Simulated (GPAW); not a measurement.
# 2H-WTe2 monolayer in an electric field, part 2 of 2

How does 2H-WTe2 monolayer screen a perpendicular field?

GPAW 26.7.0; GPAW, PAW setups; layer in a repeated cell with vacuum, relaxation of atoms and in-plane cell (the session's first sound run).

So far. Step 5 (In a field): The dipole is now -0.0379 e Å, against -5.8e-4 in the run without a field. Step 8 (Field on): The dipole is now 0.0379 e Å, against -5.8e-4 in the run without a field.

### 9. In a field

run.py

```python
import json
import numpy as np
from ase import Atoms
from gpaw import GPAW, PW
from gpaw.external import ConstantElectricField

slab = Atoms(
    ['Te', 'W', 'Te'],
    positions=[
        [-0.00000, 2.04935, 7.00000],
        [0.00000, -0.00000, 8.81240],
        [-0.00000, 2.04935, 10.62479]],
    cell=[[3.54959, -0.0, 0.0], [-1.7748, 3.07404, 0.0], [0.0, 0.0, 17.6248]],
    pbc=[True, True, False])

slab.calc = GPAW(mode=PW(400), xc='PBE', kpts={'size': (9, 9, 1), 'gamma': True},
                 occupations={'name': 'fermi-dirac', 'width': 0.05}, nbands='160%',
                 convergence={'density': 1e-05}, maxiter=200,
                 poissonsolver={'dipolelayer': 'xy'},
                 external=ConstantElectricField(0.2, [0, 0, 1]),
                 symmetry={'tolerance': 1e-3}, txt='slab.txt')
result = {}
energy = slab.get_potential_energy()
fermi = slab.calc.get_fermi_level()
v = slab.calc.get_electrostatic_potential().mean((0, 1)) - fermi
n = slab.calc.get_pseudo_density().mean((0, 1))
L = slab.cell[2, 2]
z = np.arange(len(v)) * L / len(v)
low, high = slab.positions[:, 2].min(), slab.positions[:, 2].max()
below, above = np.interp([low - 4.8, high + 4.8], z, v)
slopes = [np.interp(x, z, np.gradient(v, z)) for x in (low - 4.8, high + 4.8)]
eps = np.array([[slab.calc.get_eigenvalues(k, s) for k in range(len(slab.calc.get_ibz_k_points()))]
                for s in range(slab.calc.get_number_of_spins())]) - fermi
top, bottom = eps[eps < 0].max(), eps[eps > 0].min()
dipole = slab.get_dipole_moment()[2]
print(f'energy {energy:.4f} eV, Fermi level {fermi:.4f} eV, dipole {dipole:.5f} e A')
print(f'potential 4.8 A off the faces, from the Fermi level: lower {below:.4f} eV, upper {above:.4f} eV')
print(f'slope of the potential there: lower {slopes[0]:.5f}, upper {slopes[1]:.5f} eV/A')
print(f'nearest levels on the mesh: {top:.4f} and {bottom:.4f} eV')
print('magnetic moment', round(slab.get_magnetic_moment(), 3))
result.update(energy=energy, fermi=fermi, dipole=dipole, below=below, above=above, slopes=slopes, edges=[top, bottom],
              z=z.tolist(), v=v.tolist(), n=n.tolist(), positions=slab.positions.tolist(),
              forces=slab.get_forces(apply_constraint=False).tolist(), moments=slab.get_magnetic_moments().tolist())
json.dump(result, open('result.json', 'w'))
```

On the command line:

```console
$ OMP_NUM_THREADS=1 OPENBLAS_NUM_THREADS=1 python run.py
```

Wall time 73 s (1 thread of Arm Neoverse V2, shared host); peak memory 0.25 GiB.

The electrostatic potential energy of an electron (without an applied field's), less the Fermi level, planar mean by z:

| z (Å) | electrostatic potential energy of an electron (without an applied field's), less the Fermi level, planar mean (eV) |
| --- | --- |
| 0 | 4.16 |
| 1 | 4.79 |
| 2 | 4.79 |
| 3 | 4.79 |
| 4 | 4.77 |
| 5 | 4.52 |
| 6 | 0.728 |
| 7 | -20.6 |
| 8 | -5.28 |
| 9 | -17.0 |
| 10 | -8.09 |
| 11 | -13.8 |
| 12 | 2.18 |
| 13 | 3.46 |
| 14 | 3.53 |
| 15 | 3.53 |
| 16 | 3.53 |
| 17 | 3.53 |

The dipole is now 0.0759 e Å, against -5.8e-4 in the run without a field.

### 10. In a field

run.py, as its differences from that of step 9:

```diff
@@ -19,3 +19,3 @@
                  poissonsolver={'dipolelayer': 'xy'},
-                 external=ConstantElectricField(0.2, [0, 0, 1]),
+                 external=ConstantElectricField(0.3, [0, 0, 1]),
                  symmetry={'tolerance': 1e-3}, txt='slab.txt')
```

Elapsed: 77 s, on 1 thread; peak memory 0.25 GiB.

The electrostatic potential energy of an electron (without an applied field's), less the Fermi level, planar mean by z:

| z (Å) | electrostatic potential energy of an electron (without an applied field's), less the Fermi level, planar mean (eV) |
| --- | --- |
| 0.0 | 4.17 |
| 0.5 | 5.11 |
| 1.0 | 5.11 |
| 1.5 | 5.11 |
| 2.0 | 5.11 |
| 2.5 | 5.11 |
| 3.0 | 5.11 |
| 3.5 | 5.11 |
| 4.0 | 5.09 |
| 4.5 | 5.04 |
| 5.0 | 4.83 |
| 5.5 | 4.03 |
| 6.0 | 0.990 |
| 6.5 | -8.91 |
| 7.0 | -20.4 |
| 7.5 | -10.2 |
| 8.0 | -5.20 |
| 8.5 | -14.3 |
| 9.0 | -17.0 |
| 9.5 | -6.84 |
| 10.0 | -8.20 |
| 10.5 | -20.6 |
| 11.0 | -14.0 |
| 11.5 | -2.12 |
| 12.0 | 1.89 |
| 12.5 | 2.91 |
| 13.0 | 3.15 |
| 13.5 | 3.21 |
| 14.0 | 3.22 |
| 14.5 | 3.22 |
| 15.0 | 3.22 |
| 15.5 | 3.22 |
| 16.0 | 3.22 |
| 16.5 | 3.22 |
| 17.0 | 3.22 |
| 17.5 | 3.82 |

The dipole is now 0.114 e Å, against -5.8e-4 in the run without a field.

### 11. The series

The members are put on one axis.

This step: induced dipole against applied field (GPAW 26.7.0).

The dipole along the normal by field:

| field (V/Å) | dipole along the normal (e·Å) |
| --- | --- |
| -0.200 | -0.0759 |
| -0.100 | -0.0379 |
| -0.050 | -0.0190 |
| 0.000 | -5.8e-4 |
| 0.050 | 0.0190 |
| 0.100 | 0.0379 |
| 0.200 | 0.0759 |
| 0.300 | 0.114 |

### 12. A changed run

One more run, with changed settings.

This step: GPAW, PAW setups; slab in vacuum (GPAW 26.7.0).

run.py, as its differences from that of step 10:

```diff
@@ -4,3 +4,2 @@
 from gpaw import GPAW, PW
-from gpaw.external import ConstantElectricField
 
@@ -15,7 +14,6 @@
 
-slab.calc = GPAW(mode=PW(400), xc='PBE', kpts={'size': (9, 9, 1), 'gamma': True},
+slab.calc = GPAW(mode=PW(140), xc='PBE', kpts={'size': (9, 9, 1), 'gamma': True},
                  occupations={'name': 'fermi-dirac', 'width': 0.05}, nbands='160%',
-                 convergence={'density': 1e-05}, maxiter=200,
+                 convergence={'density': 1e-05}, maxiter=50,
                  poissonsolver={'dipolelayer': 'xy'},
-                 external=ConstantElectricField(0.3, [0, 0, 1]),
                  symmetry={'tolerance': 1e-3}, txt='slab.txt')
```

Elapsed: 4.2 s, on 1 thread; peak memory 0.13 GiB.

The run finished. A setting was moved off its sound value on purpose, so it serves as a test and not as the result.

The fault put into the input: a cutoff far too low (ecut = 140).

The two runs compared:

| quantity | this run | sound run | difference |
| --- | --- | --- | --- |
| upper work function (eV) | 4.1338 | 4.1600 | -0.0262 |
| lower work function (eV) | 4.1324 | 4.1586 | -0.0262 |
| upper ionisation energy (eV) | 4.6675 | 4.6991 | -0.0317 |

One result that differs is the upper ionisation energy, 4.67 eV against 4.70 eV.

### 13. What came out

```json
{
  "work function, both faces (Fermi level placed in the gap by the smearing)": "4.16 eV",
  "ionisation energy from the upper face (highest filled level on the mesh)": "4.70 eV",
  "electron affinity from the upper face (lowest empty Kohn-Sham level on the mesh)": "3.62 eV",
  "dipole along the normal": "-5.8e-4 e Å, near the numerical noise",
  "induced dipole per field": "0.379 e Å per V/Å",
  "out-of-plane polarisability per area, α/(ε0 A)": "6.29 Å"
}
```

In words: The field induces 0.379 e Å per V/Å, a polarisable thickness α/(ε0 A) of 6.29 Å beside 3.62 Å between the outermost nuclei. A perfect conductor would give the distance between its two image planes; a dielectric of thickness t gives t(1 - 1/ε). The levels nearest the Fermi level on the mesh lie 1.08 eV apart, so the slab is gapped there: the smearing puts the Fermi level inside the gap, and from either face the ionisation energy is the work function plus 0.54 eV. Both are Kohn-Sham levels on the mesh, and semilocal gaps are too small, so the affinity tends to come out too large and the ionisation energy too small. The induced dipole is linear in the field over this range. With elements this heavy, spin-orbit coupling can move band edges by tenths of an eV. The small printed dipole stands for a step of 9.6 meV from the lower to the upper face, and the probes find 1.4 meV; values this small are near the numerical noise of both. The layer's cell and atoms come from the relaxation; spin-orbit coupling and temperature are left out.

[Logs are printed without paths, hosts, clocks, repeated set-up lines and the standing remarks that a program may print on its own settings, such as how far it seeks lower states.]

[Hosts, paths, dates, database ids (printed as entryN), source tags and the programs' standing remarks are cut or masked in the printed files.]
